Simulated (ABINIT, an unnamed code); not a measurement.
# Tc (P6_3/mmc): from the cell to the phonon bands

How does Tc (P6_3/mmc) vibrate, and is this structure a minimum?

Calculated with ABINIT 10.8.3; DFT PBEsol, scalar-relativistic, plane waves, PseudoDojo norm-conserving pseudopotentials.

### Step 1. Set-up

It takes space group P6_3/mmc (No. 194, hexagonal). Conventional cell: a = 2.740 Å, b = 2.740 Å, c = 4.398 Å, α = 90.00°, β = 90.00°, γ = 120.00°. Nearest to Tc lie 12 Tc at 2.71 to 2.74 Å.

### Step 2. A first look

A first run with smearing and empty bands tells whether the crystal has a gap, which decides between fixed occupations and smearing later on.

probe.abi reads:

```
# ground state
tolvrs 1.0d-08
prtden 1
prtwf 1

# basis, mesh and filling
ecut 38.0
ngkpt 9 9 4
nshiftk 1
shiftk 0.0 0.0 0.0
istwfk *1
occopt 7
tsmear 0.005
nband 23
nstep 100
diemac 9.0
prtebands 0
prtgsr 0

# cell and atoms
acell 5.177849582 5.177849582 8.311015496
rprim 
    1.0 0.0 0.0
    -0.5 0.8660254038 0.0
    0.0 0.0 1.0
ntypat 1
znucl 43
natom 2
typat 1 1
xred 
    1/3 2/3 0.25
    2/3 1/3 0.75
pp_dirpath "./pseudo"
pseudos "Tc.upf"
```

On the command line:

```bash
OMP_NUM_THREADS=1 mpirun -n 16 abinit probe.abi > probe.log
```

Numbers of over 12 decimals in the logs are rounded to 6 here.

probe.abo, the main output file:

```text
[banners, grids, parts of the stress and lines that vanish by symmetry left out]
- input  file    -> probe.abi
- output file    -> probe.abo
- root for input  files -> probei
[...]
Symmetries : space group P6_3/m m c (#194); Bravais hP (primitive hexag.)
[...]
mpw =        2196          nfft =       43200          nkpt =          36
[...]
== DATASET  1 ==================================================================
[...]
-    --> not optimal distribution: autoparal keyword recommended in input file <--
[...]
cutoff_energies: {ecut:  38.0, pawecutdg:  -1.0, }
[...]
ETOT  1  -169.54586730746    -1.695E+02 1.750E-01 5.311E+01
 ETOT  2  -169.63081990906    -8.495E-02 1.844E-02 2.907E+01
 ETOT  3  -169.63942450259    -8.605E-03 2.291E-03 1.163E-02
 ETOT  4  -169.63943098813    -6.486E-06 3.217E-03 2.202E-04
 ETOT  5  -169.63943104522    -5.708E-08 1.411E-03 3.260E-05
 ETOT  6  -169.63943105764    -1.242E-08 7.394E-04 1.851E-08
 ETOT  7  -169.63943105765    -4.434E-12 4.329E-04 5.966E-11
 At SCF step    7       vres2   =  5.97E-11 < tolvrs=  1.00E-08 =>converged.
[...]
sigma(1 1)=  1.91996903E-04  sigma(3 2)=  0.00000000E+00
  sigma(2 2)=  1.91996902E-04  sigma(3 1)=  0.00000000E+00
  sigma(3 3)=  3.05272730E-04  sigma(2 1)=  0.00000000E+00
[...]
convergence: {deltae: -4.434E-12, res2:  5.966E-11, residm:  4.329E-04, diffor: null, }
etotal    :  -1.69639431E+02
[...]
sigma(1 1)=  1.91996903E-04  sigma(3 2)=  0.00000000E+00
  sigma(2 2)=  1.91996902E-04  sigma(3 1)=  0.00000000E+00
  sigma(3 3)=  3.05272730E-04  sigma(2 1)=  0.00000000E+00
[...]
- sigma(1 1)=  5.64874392E+00  sigma(3 2)=  0.00000000E+00
- sigma(2 2)=  5.64874389E+00  sigma(3 1)=  0.00000000E+00
- sigma(3 3)=  8.98143380E+00  sigma(2 1)=  0.00000000E+00
[...]
fcart      1.0400631307E-28  1.8014421853E-28  6.3278340703E-32
           strten      1.9199690342E-04  1.9199690250E-04  3.0527272989E-04
================================================================================

[key lines of the parts left out:]
pressure_GPa:  -6.7596E+00
```

The job ended after 4.6 s (16 MPI ranks of Arm Neoverse V2, shared host).

Numbers from this step:

```
volume per atom   : 14.30 Å³
pressure          : -6.760 GPa
gap on the k-mesh : 0 eV
```

No gap opens on this mesh, so smearing is kept; the printed pressure holds the stress of the finite basis too.

### Step 3. Relaxation

The harmonic expansion needs vanishing forces, and a free crystal bears no stress, so cell and atoms are brought to rest. Stress is more sensitive to the basis than forces are: the last 3 Ha under the cutoff are smoothed with ecutsm, and the cutoff is raised above that of the later runs.

relax.abi reads:

```
# relaxation
ionmov 2
optcell 2
dilatmx 1.08
ntime 40
tolmxf 1.0d-05
tolvrs 1.0d-14
prtwf 0
prtden 0
chksymtnons 0

# basis, mesh and filling
ecut 47.0
ecutsm 3.0
ngkpt 12 12 6
nshiftk 1
shiftk 0.0 0.0 0.0
istwfk *1
occopt 7
tsmear 0.01
nband 23
nstep 100
diemac 1000000.0
prtebands 0
prtgsr 0

# cell and atoms
acell 5.177849582 5.177849582 8.311015496
rprim 
    1.0 0.0 0.0
    -0.5 0.8660254038 0.0
    0.0 0.0 1.0
ntypat 1
znucl 43
natom 2
typat 1 1
xred 
    1/3 2/3 0.25
    2/3 1/3 0.75
pp_dirpath "./pseudo"
pseudos "Tc.upf"
```

On the command line:

```bash
OMP_NUM_THREADS=1 mpirun -n 16 abinit relax.abi > relax.log
```

relax.abo, the main output file:

```text
[banners, grids, parts of the stress and lines that vanish by symmetry left out]
- input  file    -> relax.abi
- output file    -> relax.abo
- root for input  files -> relaxi
[...]
Symmetries : space group P6_3/m m c (#194); Bravais hP (primitive hexag.)
[...]
mpw =        3771          nfft =       77760          nkpt =          76
[...]
== DATASET  1 ==================================================================
[...]
cutoff_energies: {ecut:  47.0, pawecutdg:  -1.0, }
[...]
ETOT  1  -169.54562533663    -1.695E+02 1.471E-01 9.038E+01
 ETOT  2  -169.63503358708    -8.941E-02 2.103E-02 3.778E+01
 ETOT  3  -169.64121037587    -6.177E-03 7.213E-03 3.775E-03
 ETOT  4  -169.64121444594    -4.070E-06 2.092E-03 1.353E-04
 ETOT  5  -169.64121446865    -2.271E-08 1.067E-03 8.541E-06
[...]
At SCF step    9       vres2   =  1.57E-15 < tolvrs=  1.00E-14 =>converged.
[...]
sigma(1 1)=  1.84807239E-04  sigma(3 2)=  0.00000000E+00
  sigma(2 2)=  1.84807238E-04  sigma(3 1)=  0.00000000E+00
  sigma(3 3)=  2.44194939E-04  sigma(2 1)=  0.00000000E+00
[...]
convergence: {deltae:  1.307E-12, res2:  1.568E-15, residm:  5.650E-04, diffor: null, }
etotal    :  -1.69641214E+02
[...]
ETOT  1  -169.63757727906    -1.696E+02 3.134E+02 2.681E+01
[...]
At SCF step    9       vres2   =  9.67E-17 < tolvrs=  1.00E-14 =>converged.
[...]
sigma(1 1)= -2.89969175E-06  sigma(3 2)=  0.00000000E+00
  sigma(2 2)= -2.89969270E-06  sigma(3 1)=  0.00000000E+00
  sigma(3 3)=  3.41349147E-05  sigma(2 1)=  0.00000000E+00
[...]
convergence: {deltae:  1.251E-12, res2:  9.666E-17, residm:  2.107E-05, diffor: null, }
etotal    :  -1.69641609E+02
[...]
ETOT  1  -169.64158861124    -1.696E+02 2.620E-03 1.681E-01
[...]
At SCF step    8       vres2   =  3.73E-16 < tolvrs=  1.00E-14 =>converged.
[...]
sigma(1 1)= -9.45216393E-06  sigma(3 2)=  0.00000000E+00
  sigma(2 2)= -9.45216488E-06  sigma(3 1)=  0.00000000E+00
  sigma(3 3)=  1.33486832E-05  sigma(2 1)=  0.00000000E+00
[...]
convergence: {deltae: -2.842E-14, res2:  3.726E-16, residm:  2.887E-06, diffor: null, }
etotal    :  -1.69641615E+02
[...]
ETOT  1  -169.64159534210    -1.696E+02 2.182E-02 1.326E-01
[...]
At SCF step    7       vres2   =  9.40E-15 < tolvrs=  1.00E-14 =>converged.
[...]
sigma(1 1)= -5.29542100E-06  sigma(3 2)=  0.00000000E+00
  sigma(2 2)= -5.29542195E-06  sigma(3 1)=  0.00000000E+00
  sigma(3 3)= -5.76501045E-07  sigma(2 1)=  0.00000000E+00
[...]
convergence: {deltae:  1.705E-13, res2:  9.403E-15, residm:  2.426E-04, diffor: null, }
etotal    :  -1.69641617E+02
[...]
ETOT  1  -169.64161528521    -1.696E+02 1.849E-06 1.262E-02
[...]
At SCF step    7       vres2   =  8.56E-15 < tolvrs=  1.00E-14 =>converged.
[...]
sigma(1 1)= -1.00436559E-06  sigma(3 2)=  0.00000000E+00
  sigma(2 2)= -1.00436654E-06  sigma(3 1)=  0.00000000E+00
  sigma(3 3)= -8.55887287E-07  sigma(2 1)=  0.00000000E+00
[...]
convergence: {deltae:  8.242E-13, res2:  8.562E-15, residm:  8.858E-07, diffor: null, }
etotal    :  -1.69641617E+02
[...]
ETOT  1  -169.64161727963    -1.696E+02 1.112E-06 5.142E-04
[...]
At SCF step    7       vres2   =  8.01E-16 < tolvrs=  1.00E-14 =>converged.
[...]
sigma(1 1)= -4.05322318E-08  sigma(3 2)=  0.00000000E+00
  sigma(2 2)= -4.05331823E-08  sigma(3 1)=  0.00000000E+00
  sigma(3 3)= -1.02201787E-07  sigma(2 1)=  0.00000000E+00
[...]
convergence: {deltae:  3.695E-13, res2:  8.010E-16, residm:  3.876E-07, diffor: null, }
etotal    :  -1.69641617E+02
[...]
ETOT  1  -169.64161735724    -1.696E+02 3.166E-07 3.709E-06
[...]
ETOT  5  -169.64161735780     2.927E-12 6.135E-07 7.783E-13
 ETOT  6  -169.64161735780    -1.677E-12 1.714E-07 1.042E-15
 At SCF step    6       vres2   =  1.04E-15 < tolvrs=  1.00E-14 =>converged.
[...]
sigma(1 1)=  9.70726451E-10  sigma(3 2)=  0.00000000E+00
  sigma(2 2)=  9.69775975E-10  sigma(3 1)=  0.00000000E+00
  sigma(3 3)= -3.92074904E-09  sigma(2 1)=  0.00000000E+00
[...]
convergence: {deltae: -1.677E-12, res2:  1.042E-15, residm:  1.714E-07, diffor: null, }
etotal    :  -1.69641617E+02
[...]
At Broyd/MD step   7, gradients are converged :
[...]
sigma(1 1)=  9.70726451E-10  sigma(3 2)=  0.00000000E+00
  sigma(2 2)=  9.69775975E-10  sigma(3 1)=  0.00000000E+00
  sigma(3 3)= -3.92074904E-09  sigma(2 1)=  0.00000000E+00
[...]
- sigma(1 1)=  2.85597582E-05  sigma(3 2)=  0.00000000E+00
- sigma(2 2)=  2.85317942E-05  sigma(3 1)=  0.00000000E+00
- sigma(3 3)= -1.15352419E-04  sigma(2 1)=  0.00000000E+00
[...]
fcart      5.2253509936E-29  3.0168578027E-29  1.2778824621E-31
           strten      9.7072645061E-10  9.6977597480E-10 -3.9207490449E-09
================================================================================

[key lines of the parts left out:]
pressure_GPa:   1.9420E-05
Total energy (etotal) [Ha]= -1.69641617357801E+02
```

Wall time 66 s (16 MPI ranks); 17 min of CPU time.

Relaxation path:

```
step  energy less that of the first step (eV)  largest force (eV/Å)  volume (Å³)
   1                                   0.0000                0.0000        28.59
   2                                  -0.0107                0.0000        28.07
   3                                  -0.0109                0.0000        28.04
   4                                  -0.0110                0.0000        28.04
   5                                  -0.0110                0.0000        28.05
   6                                  -0.0110                0.0000        28.05
   7                                  -0.0110                0.0000        28.05
```

```
conventional cell, symmetrised  before  after  change
                         a (Å)   2.740  2.727  -0.5 %
                         b (Å)   2.740  2.727  -0.5 %
                         c (Å)   4.398  4.356  -1.0 %
              volume (Å³/atom)   14.30  14.02  -1.9 %
```

The relaxed structure:

```
Tc
1.0
     2.72687    0.00000    0.00000
    -1.36344    2.36154    0.00000
     0.00000    0.00000    4.35561
Tc
2
Direct
  0.33333 0.66667 0.25000
  0.66667 0.33333 0.75000
```

Numbers from this step:

```
volume per atom : 14.02 Å³
pressure        : 1.94e-5 GPa
```

The volume changes by -1.9 % in this run and stands -1.9 % from the first cell.

### Step 4. Ground state

First-order wavefunctions inherit every error of the ground state, hence the very tight tolvrs. Smearing stays on, as the first look found no gap above 0.3 eV.

gs.abi reads:

```
# ground state
tolvrs 1.0d-16
prtden 1
prtwf 1

# basis, mesh and filling
ecut 38.0
ngkpt 12 12 6
nshiftk 1
shiftk 0.0 0.0 0.0
istwfk *1
occopt 7
tsmear 0.01
nband 23
nstep 100
diemac 1000000.0
prtebands 0
prtgsr 0

# cell and atoms
acell 5.153041827 5.153041827 8.230917721
rprim 
    1.0 0.0 0.0
    -0.5 0.8660254038 0.0
    0.0 0.0 1.0
ntypat 1
znucl 43
natom 2
typat 1 1
xred 
    1/3 2/3 0.25
    2/3 1/3 0.75
pp_dirpath "./pseudo"
pseudos "Tc.upf"
```

On the command line:

```bash
OMP_NUM_THREADS=1 mpirun -n 16 abinit gs.abi > gs.log
```

gs.abo, the main output file:

```text
[banners, grids, parts of the stress and lines that vanish by symmetry left out]
- input  file    -> gs.abi
- output file    -> gs.abo
- root for input  files -> gsi
[...]
Symmetries : space group P6_3/m m c (#194); Bravais hP (primitive hexag.)
[...]
mpw =        2136          nfft =       43200          nkpt =          76
[...]
== DATASET  1 ==================================================================
[...]
cutoff_energies: {ecut:  38.0, pawecutdg:  -1.0, }
[...]
ETOT  1  -169.55727177576    -1.696E+02 1.733E-01 4.968E+01
 ETOT  2  -169.63547732693    -7.821E-02 4.721E-02 2.027E+01
 ETOT  3  -169.64134771123    -5.870E-03 2.341E-03 3.284E-03
 ETOT  4  -169.64135167005    -3.959E-06 3.259E-03 8.148E-05
 ETOT  5  -169.64135169346    -2.341E-08 1.169E-03 3.706E-06
[...]
ETOT  9  -169.64135169476     7.105E-13 4.066E-04 3.146E-16
 ETOT 10  -169.64135169476    -8.811E-13 4.167E-04 3.481E-18
 At SCF step   10       vres2   =  3.48E-18 < tolvrs=  1.00E-16 =>converged.
[...]
sigma(1 1)=  2.17163090E-05  sigma(3 2)=  0.00000000E+00
  sigma(2 2)=  2.17163080E-05  sigma(3 1)=  0.00000000E+00
  sigma(3 3)=  2.18756582E-05  sigma(2 1)=  0.00000000E+00
[...]
convergence: {deltae: -8.811E-13, res2:  3.481E-18, residm:  4.167E-04, diffor: null, }
etotal    :  -1.69641352E+02
[...]
sigma(1 1)=  2.17163090E-05  sigma(3 2)=  0.00000000E+00
  sigma(2 2)=  2.17163080E-05  sigma(3 1)=  0.00000000E+00
  sigma(3 3)=  2.18756582E-05  sigma(2 1)=  0.00000000E+00
[...]
- sigma(1 1)=  6.38915869E-01  sigma(3 2)=  0.00000000E+00
- sigma(2 2)=  6.38915841E-01  sigma(3 1)=  0.00000000E+00
- sigma(3 3)=  6.43604086E-01  sigma(2 1)=  0.00000000E+00
[...]
fcart     -1.0450701987E-28 -1.8101146817E-28 -0.0000000000E+00
           strten      2.1716308985E-05  2.1716308034E-05  2.1875658234E-05
================================================================================

[key lines of the parts left out:]
pressure_GPa:  -6.4048E-01
```

The job ended after 8.1 s (16 MPI ranks; 2.1 min of CPU time).

Read from the output:

```yaml
pressure: -0.6405 GPa
```

The cell stands at -0.64 GPa: the relaxation ran with a smoothed and higher cutoff, and the difference is a stress of the finite basis.

(Continued in part 2 of 4.)

[Host names and launcher messages were left out of these logs when they were recorded.]

[Logs are printed without paths, hosts, clocks, repeated set-up lines and the standing remarks that a program may print on its own settings, such as how far it seeks lower states.]

[Hosts, paths, dates, database ids (printed as entryN), source tags and the programs' standing remarks are cut or masked in the printed files.]
